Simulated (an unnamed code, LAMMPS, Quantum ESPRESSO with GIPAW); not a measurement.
# 11B and 17O NMR of a model of borate glass, part 2 of 3

LAMMPS, the unnamed code and Quantum ESPRESSO with GIPAW; PBEsol.

So far: Making the glass; Relaxation by DFT.

## 3. Field gradients

Quadrupolar couplings follow from the ground-state density, with its shape near the nuclei restored by PAW, so they come from a single point.

This step: DFT, PBEsol, plane waves, default PAW files, scalar-relativistic, field gradients, on the relaxed atoms.

Contents of input.yaml:

```yaml
crystal:
  lattice:
    - [8.3149262, -0.24207657, 0.19944095]
    - [-0.24207657, 7.63782957, -0.12863345]
    - [0.19944095, -0.12863345, 7.41953978]
  atoms:
    - { symbol: B, position: [0.80127069, 0.44812366, 1.00124347] }
    - { symbol: B, position: [0.89081055, 0.14793539, 0.15391956] }
[... 34 atom lines left out ...]
    - { symbol: O, position: [0.90770589, 0.31175585, 0.05100915] }
    - { symbol: O, position: [0.26915188, 0.01591968, 0.13041793] }
    - { symbol: O, position: [0.65009287, 0.78602591, 0.08757525] }
    - { symbol: O, position: [0.71714336, 0.2574758, 0.58145401] }
    - { symbol: O, position: [0.01973544, 0.47268926, 0.64827627] }
    - { symbol: O, position: [0.33478166, 0.38973111, 1.00088433] }
  symmetry: { detect: false }
kpoints:
  mp_grid: { grid: [2, 2, 2] }
scf:
  occupations: { method: fixed }
hamiltonian:
  xc: pbesol
  pseudopotentials: { kind: paw, frozen_core: stored }
output:
  forces: true
  stress: true
  efg: { quadrupole_moments_barn: { B: 0.04059, Ca: -0.0408, O: -0.02558 } }
```

Run with:

```bash
$ dft run input.yaml --threads 2 --pin off --max-ram 5120MiB --backend cpu --events-out ev --progress --plain --runs-dir out
```

The log of the run:

```text
[... set-up, SCF cycles and energies left out ...]
--- PAW observables at the nuclei: V_zz in 10²¹ V/m², potentials from the cell's mean, atoms counted from 1 ---
  atom   1  B  V_zz =    -0.328394   η = 0.5956   by run symmetry: not_imposed   C_q = -0.3223 MHz
            electrostatic potential = -320.000569 V   contact ρ = none
  atom   2  B  V_zz =    +0.139975   η = 0.5601   by run symmetry: not_imposed   C_q = +0.1374 MHz
            electrostatic potential = -320.208433 V   contact ρ = none
  atom   3  B  V_zz =    +2.416860   η = 0.6198   by run symmetry: not_imposed   C_q = +2.3721 MHz
            electrostatic potential = -321.705431 V   contact ρ = none
  atom   4  B  V_zz =    +2.439226   η = 0.5330   by run symmetry: not_imposed   C_q = +2.3940 MHz
            electrostatic potential = -321.022590 V   contact ρ = none
  atom   5  B  V_zz =    +0.466341   η = 0.5912   by run symmetry: not_imposed   C_q = +0.4577 MHz
            electrostatic potential = -319.945633 V   contact ρ = none
  atom   6  B  V_zz =    +2.349435   η = 0.5492   by run symmetry: not_imposed   C_q = +2.3059 MHz
            electrostatic potential = -322.135391 V   contact ρ = none
  atom   7  B  V_zz =    +2.432203   η = 0.1779   by run symmetry: not_imposed   C_q = +2.3871 MHz
            electrostatic potential = -320.535460 V   contact ρ = none
  atom   8  B  V_zz =    +2.710791   η = 0.4937   by run symmetry: not_imposed   C_q = +2.6605 MHz
            electrostatic potential = -321.076837 V   contact ρ = none
  atom   9  B  V_zz =    +2.414169   η = 0.3222   by run symmetry: not_imposed   C_q = +2.3694 MHz
            electrostatic potential = -321.340728 V   contact ρ = none
  atom  10  B  V_zz =    +2.415001   η = 0.1088   by run symmetry: not_imposed   C_q = +2.3702 MHz
            electrostatic potential = -320.500060 V   contact ρ = none
  atom  11  B  V_zz =    +2.635753   η = 0.2157   by run symmetry: not_imposed   C_q = +2.5869 MHz
            electrostatic potential = -320.980525 V   contact ρ = none
  atom  12  B  V_zz =    +2.351205   η = 0.6434   by run symmetry: not_imposed   C_q = +2.3076 MHz
            electrostatic potential = -321.389453 V   contact ρ = none
  atom  13  Ca V_zz =    -3.606508   η = 0.0626   by run symmetry: not_imposed   C_q = +3.5580 MHz
            electrostatic potential = -2213.017773 V   contact ρ = none
  atom  14  Ca V_zz =    -6.641163   η = 0.3202   by run symmetry: not_imposed   C_q = +6.5518 MHz
            electrostatic potential = -2213.207935 V   contact ρ = none
  atom  15  Ca V_zz =    -5.265348   η = 0.4195   by run symmetry: not_imposed   C_q = +5.1945 MHz
            electrostatic potential = -2213.088958 V   contact ρ = none
  atom  16  Ca V_zz =    +3.207054   η = 0.6557   by run symmetry: not_imposed   C_q = -3.1639 MHz
            electrostatic potential = -2213.533034 V   contact ρ = none
  atom  17  Ca V_zz =    -4.250256   η = 0.7977   by run symmetry: not_imposed   C_q = +4.1930 MHz
            electrostatic potential = -2213.618531 V   contact ρ = none
  atom  18  Ca V_zz =    -2.797411   η = 0.8015   by run symmetry: not_imposed   C_q = +2.7598 MHz
            electrostatic potential = -2213.043473 V   contact ρ = none
  atom  19  O  V_zz =    +9.873854   η = 0.4027   by run symmetry: not_imposed   C_q = -6.1072 MHz
            electrostatic potential = -619.707674 V   contact ρ = none
  atom  20  O  V_zz =   +10.148008   η = 0.0437   by run symmetry: not_imposed   C_q = -6.2768 MHz
            electrostatic potential = -619.736898 V   contact ρ = none
  atom  21  O  V_zz =   -11.092196   η = 0.7421   by run symmetry: not_imposed   C_q = +6.8608 MHz
            electrostatic potential = -619.083482 V   contact ρ = none
  atom  22  O  V_zz =    +8.912744   η = 0.1573   by run symmetry: not_imposed   C_q = -5.5127 MHz
            electrostatic potential = -619.124327 V   contact ρ = none
  atom  23  O  V_zz =    +5.176925   η = 0.9664   by run symmetry: not_imposed   C_q = -3.2020 MHz
            electrostatic potential = -621.188296 V   contact ρ = none
  atom  24  O  V_zz =    +9.406087   η = 0.9746   by run symmetry: not_imposed   C_q = -5.8179 MHz
            electrostatic potential = -619.485147 V   contact ρ = none
  atom  25  O  V_zz =    +9.994122   η = 0.3949   by run symmetry: not_imposed   C_q = -6.1816 MHz
[...]
atom  26  O  V_zz =   +11.252079   η = 0.4354   by run symmetry: not_imposed   C_q = -6.9597 MHz
[...]
atom  27  O  V_zz =    -6.179392   η = 0.5945   by run symmetry: not_imposed   C_q = +3.8221 MHz
[...]
atom  28  O  V_zz =    +8.606938   η = 0.9050   by run symmetry: not_imposed   C_q = -5.3236 MHz
[...]
atom  29  O  V_zz =   +10.045712   η = 0.7628   by run symmetry: not_imposed   C_q = -6.2135 MHz
[...]
atom  30  O  V_zz =    -5.498394   η = 0.7846   by run symmetry: not_imposed   C_q = +3.4009 MHz
[...]
atom  31  O  V_zz =    -8.666167   η = 0.1001   by run symmetry: not_imposed   C_q = +5.3602 MHz
[...]
atom  32  O  V_zz =    -6.596678   η = 0.7489   by run symmetry: not_imposed   C_q = +4.0802 MHz
[...]
atom  33  O  V_zz =    -7.278933   η = 0.3522   by run symmetry: not_imposed   C_q = +4.5022 MHz
[...]
atom  34  O  V_zz =    -6.441032   η = 0.2343   by run symmetry: not_imposed   C_q = +3.9839 MHz
[...]
atom  35  O  V_zz =    +8.500644   η = 0.1459   by run symmetry: not_imposed   C_q = -5.2578 MHz
            electrostatic potential = -619.177642 V   contact ρ = none
  atom  36  O  V_zz =   +11.077166   η = 0.4977   by run symmetry: not_imposed   C_q = -6.8515 MHz
            electrostatic potential = -619.704926 V   contact ρ = none
  atom  37  O  V_zz =   +10.426883   η = 0.1914   by run symmetry: not_imposed   C_q = -6.4493 MHz
            electrostatic potential = -619.789172 V   contact ρ = none
  atom  38  O  V_zz =    +4.652911   η = 0.9944   by run symmetry: not_imposed   C_q = -2.8779 MHz
            electrostatic potential = -620.753708 V   contact ρ = none
  atom  39  O  V_zz =   +10.871466   η = 0.4514   by run symmetry: not_imposed   C_q = -6.7242 MHz
            electrostatic potential = -619.199294 V   contact ρ = none
  atom  40  O  V_zz =    +9.422405   η = 0.6836   by run symmetry: not_imposed   C_q = -5.8280 MHz
            electrostatic potential = -619.333704 V   contact ρ = none
  atom  41  O  V_zz =    -5.615116   η = 0.9503   by run symmetry: not_imposed   C_q = +3.4731 MHz
            electrostatic potential = -620.045311 V   contact ρ = none
  atom  42  O  V_zz =   -10.246761   η = 0.9413   by run symmetry: not_imposed   C_q = +6.3378 MHz
            electrostatic potential = -619.349850 V   contact ρ = none
```

The job ended after 23 s (2 threads of Intel Xeon at 2.30GHz, shared host; peak memory 1.2 GiB).

The largest coupling is 7.0 MHz, on O26 (bridging B-O-B).

## 4. The SCF step for GIPAW

gipaw.x reads the ground state of pw.x, so the SCF is repeated there with files that carry the core reconstruction and a tight threshold. One k-point at (¼, ¼, ¼) stands for the zone, which converges faster than Γ at the same cost.

A patched development version of Quantum ESPRESSO. The PAW files were made with ld1.x from the pslibrary 1.0.0 recipes, with GIPAW reconstruction switched on.

Contents of scf.in:

```
&control
  calculation = 'scf'
  prefix = 'x'
  outdir = './tmp/'
  pseudo_dir = './'
/
&system
  ibrav = 0
  nat = 42
  ntyp = 3
  ecutwfc = 50
  ecutrho = 330
  nbnd = 120
  nosym = .true.
/
&electrons
  conv_thr = 1.0d-09
  mixing_beta = 0.7
  electron_maxstep = 100
/
ATOMIC_SPECIES
  B 10.810 B.pbesol-n-kjpaw_psl.1.0.0-gipaw.UPF
  Ca 40.078 Ca.pbesol-spn-kjpaw_psl.1.0.0-gipaw.UPF
  O 15.999 O.pbesol-n-kjpaw_psl.1.0.0-gipaw.UPF
CELL_PARAMETERS angstrom
  8.31492620 -0.24207657 0.19944095
  -0.24207657 7.63782957 -0.12863345
  0.19944095 -0.12863345 7.41953978
ATOMIC_POSITIONS crystal
  B 0.80127069 0.44812366 1.00124347
  B 0.89081055 0.14793539 0.15391956
  B 0.24587571 0.53971811 0.05540335
  B 0.70330536 0.93859593 1.00650968
  B 0.71764167 0.08678016 0.46313550
  B 0.20027724 0.13757519 0.24645417
  B 0.64763585 0.66178836 0.21289047
  B 0.32820441 0.30162242 0.83269307
  B 0.90123021 0.82877109 0.53155847
  B 0.61967906 0.32244556 0.72101947
  B 0.96931279 0.60965473 0.75481105
  B 0.49100991 0.82579272 0.46527332
  Ca 0.95160178 0.18383259 0.76465623
  Ca 0.28824791 0.50516054 0.50097840
  Ca 0.50530343 0.21138373 0.17105449
  Ca 0.05463068 0.80342609 0.13360480
  Ca 0.34985030 0.91960157 0.83733753
  Ca 0.92178465 0.43272647 0.36115557
  O 0.75202185 0.15496151 0.28112502
  O 0.03056659 0.14029327 0.26167130
  O 0.45522224 0.33455020 0.69969720
  O 0.55291120 0.67612605 0.37057689
  O 0.28919746 0.24613526 0.35488563
  O 0.96724757 0.78132373 0.69198276
  O 0.84287944 0.99540763 0.54677038
  O 0.68159478 0.38446097 0.87672253
  O 0.89636541 0.72736050 0.38123597
  O 0.86866704 -0.00401600 0.02312368
  O 0.90068067 0.59525470 0.92969688
  O 0.23497853 0.66520870 0.93239399
  O 0.21530106 0.17816226 0.79233409
  O 0.17564966 0.55480032 0.22612235
  O 0.59919107 0.03131245 0.92369743
  O 0.35625494 0.78903275 0.56542217
  O 0.70895803 0.49969743 0.17337719
  O 0.56395116 0.99195235 0.46244600
  O 0.90770589 0.31175585 0.05100915
  O 0.26915188 0.01591968 0.13041793
  O 0.65009287 0.78602591 0.08757525
  O 0.71714336 0.25747580 0.58145401
  O 0.01973544 0.47268926 0.64827627
  O 0.33478166 0.38973111 1.00088433
K_POINTS crystal
  1
  0.25 0.25 0.25 1
```

Run with:

```bash
$ mpirun -np 4 pw.x -in scf.in > scf.out
```

The log of the run:

```text
bravais-lattice index     =            0
     lattice parameter (alat)  =      15.7241  a.u.
     unit-cell volume          =    3173.9866 (a.u.)^3
     number of atoms/cell      =           42
     number of atomic types    =            3
     number of electrons       =       240.00
     number of Kohn-Sham states=          120
     kinetic-energy cutoff     =      50.0000  Ry
     charge density cutoff     =     330.0000  Ry
     scf convergence threshold =      1.0E-09
     mixing beta               =       0.7000
     number of iterations used =            8  plain     mixing
     Exchange-correlation= SLA-PW-PSX-PSC
                           (   1   4  10   8   0   0   0)
[...]
B                 3.00    10.81000     B ( 1.00)
     Ca               10.00    40.07800     Ca( 1.00)
     O                 6.00    15.99900     O ( 1.00)

     No symmetry found
[...]
number of k points=     1
[...]
Dense  grid:   321371 G-vectors     FFT dimensions: (  96,  90,  81)

     Smooth grid:   151641 G-vectors     FFT dimensions: (  72,  72,  64)

     Check: negative core charge=   -0.000004

     Initial potential from superposition of free atoms

     starting charge     239.9690, renormalised to     240.0000
     Starting wfcs are  192 randomized atomic wfcs

     Self-consistent Calculation

     iteration #  1     ecut=    50.00 Ry     beta= 0.70
     Davidson diagonalization with overlap
     ethr =  1.00E-02,  avg # of iterations =  2.0

     negative rho (up, down):  6.361E-07 0.000E+00

     total energy              =   -1912.09582825 Ry
     estimated scf accuracy    <       9.01949139 Ry

     iteration #  2     ecut=    50.00 Ry     beta= 0.70
     Davidson diagonalization with overlap
     ethr =  3.76E-03,  avg # of iterations =  7.0

     negative rho (up, down):  5.163E-05 0.000E+00

     total energy              =   -1916.31329621 Ry
     estimated scf accuracy    <       5.79957357 Ry

     iteration #  3     ecut=    50.00 Ry     beta= 0.70
     Davidson diagonalization with overlap
     ethr =  2.42E-03,  avg # of iterations =  7.0

     negative rho (up, down):  7.431E-05 0.000E+00

     total energy              =   -1916.94108393 Ry
     estimated scf accuracy    <       0.82730125 Ry

     iteration #  4     ecut=    50.00 Ry     beta= 0.70
     Davidson diagonalization with overlap
     ethr =  3.45E-04,  avg # of iterations =  6.0

     negative rho (up, down):  4.955E-05 0.000E+00

     total energy              =   -1917.67339999 Ry
     estimated scf accuracy    <       0.25324328 Ry

     iteration #  5     ecut=    50.00 Ry     beta= 0.70
     Davidson diagonalization with overlap
     ethr =  1.06E-04,  avg # of iterations =  4.0

     negative rho (up, down):  1.010E-04 0.000E+00

     total energy              =   -1917.76696119 Ry
     estimated scf accuracy    <       0.06461286 Ry

     iteration #  6     ecut=    50.00 Ry     beta= 0.70
     Davidson diagonalization with overlap
     ethr =  2.69E-05,  avg # of iterations =  9.0

     negative rho (up, down):  6.094E-05 0.000E+00

     total energy              =   -1917.71222028 Ry
     estimated scf accuracy    <       0.35651433 Ry

[...]
total energy              =   -1917.75945831 Ry
[...]
iteration # 26     ecut=    50.00 Ry     beta= 0.70
     Davidson diagonalization with overlap
     ethr =  1.35E-12,  avg # of iterations =  7.0

     negative rho (up, down):  1.730E-04 0.000E+00

     total energy              =   -1917.75945831 Ry
     estimated scf accuracy    <          3.8E-09 Ry

     iteration # 27     ecut=    50.00 Ry     beta= 0.70
     Davidson diagonalization with overlap
     ethr =  1.35E-12,  avg # of iterations =  2.0

     negative rho (up, down):  1.729E-04 0.000E+00

     total energy              =   -1917.75945831 Ry
     estimated scf accuracy    <          1.8E-09 Ry

     iteration # 28     ecut=    50.00 Ry     beta= 0.70
     Davidson diagonalization with overlap
     ethr =  7.70E-13,  avg # of iterations =  7.0

     negative rho (up, down):  1.729E-04 0.000E+00

     End of self-consistent calculation
     [one-electron energies left out]

!    total energy              =   -1917.75945831 Ry
     total all-electron energy =    -12353.336880 Ry
     estimated scf accuracy    <          5.1E-10 Ry

     The total energy is the sum of the following terms:
     one-electron contribution =    -568.05850198 Ry
     hartree contribution      =     412.14491065 Ry
     xc contribution           =    -286.63175624 Ry
     ewald contribution        =    -844.93227441 Ry
     one-center paw contrib.   =    -630.28183634 Ry

     convergence has been achieved in  28 iterations
[...]
JOB DONE.
```

(Part 2 of 3 ends here.)

[Banner, clock, file and message-heading lines were taken out of the pw.x and gipaw.x logs.]

[Logs are printed without paths, hosts, clocks, repeated set-up lines and the standing remarks that a program may print on its own settings, such as how far it seeks lower states.]

[Hosts, paths, dates, database ids (printed as entryN), source tags and the programs' standing remarks are cut or masked in the printed files.]

[Where a shifted k mesh is named, it is that of the shielding runs; field gradients and relaxations by the unnamed code can have run on the unshifted mesh.]

[This study's Quantum ESPRESSO runs used a patched development version (8.0dev).]
